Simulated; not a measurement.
Computed results, one entry a study.

```cif
data_li2aspn4
_symmetry_space_group_name_H-M 'I-4'
_symmetry_Int_Tables_number 82
_cell_length_a 4.6242
_cell_length_b 4.6242
_cell_length_c 7.5188
_cell_angle_alpha 90.000
_cell_angle_beta 90.000
_cell_angle_gamma 90.000
_cell_volume 160.78
loop_
_atom_site_label
_atom_site_type_symbol
_atom_site_symmetry_multiplicity
_atom_site_Wyckoff_symbol
_atom_site_fract_x
_atom_site_fract_y
_atom_site_fract_z
_atom_site_occupancy
Li1 Li 2 b 0.50000 0.50000 0.00000 1
Li2 Li 2 d 0.50000 0.00000 0.25000 1
As1 As 2 a 0.00000 0.00000 0.00000 1
P1 P 2 c 0.00000 0.50000 0.25000 1
N1 N 8 g 0.18636 0.26467 0.13149 1
_calc_subject 'Li2AsPN4 (built on the sites of a database entry of LiPN2): phonons and vibrational spectra'
_calc_method 'DFT PBEsol, scalar-relativistic, plane waves, norm-conserving pseudopotentials'
_calc_program 'unnamed code'
_calc_settings_of_one_run 'cutoff 1142.88 eV, 8×8×8 k-mesh, fixed occupations'
_calc_cost '1 run, 6.2 min in all on 8 threads of AMD EPYC 7R43, shared host (the runs of this entry)'
_calc_notes 'The structure was built from a prototype and need not be the compound’s stable phase. The starting cell was built on a prototype and not taken from a measurement, so the phase need not exist. With the macroscopic field of the longitudinal modes the top of the zone-centre spectrum lies at 1040 cm⁻¹, against 930 cm⁻¹ without it. These are harmonic frequencies at zero temperature: anharmonic shifts, linewidths and thermal expansion are left out.'
_calc_space_group_within_0p01_a 'I-4'
_calc_volume_per_atom '10.0 Å³'
_calc_gap_on_the_k_mesh '3.70 eV'
_calc_highest_optical_mode_at_the_zone_centre_no_lo_to_term '930 cm⁻¹'
_calc_top_of_the_zone_centre_spectrum_with_the_field '1040 cm⁻¹'
_calc_lowest_optical_zone_centre_mode '316 cm⁻¹'
_calc_mean_high_frequency_dielectric_constant '4.68'
_calc_mean_static_dielectric_constant '9.40'
_calc_largest_born_charge_third_of_the_trace '3.74 e'
_calc_imaginary_modes_at_gamma_the_only_wavevector_solved 'none'
```

[Logs are printed without paths, hosts, clocks, repeated set-up lines and the standing remarks that a program may print on its own settings, such as how far it seeks lower states.]

[Hosts, paths, dates, database ids (printed as entryN), source tags and the programs' standing remarks are cut or masked in the printed files.]
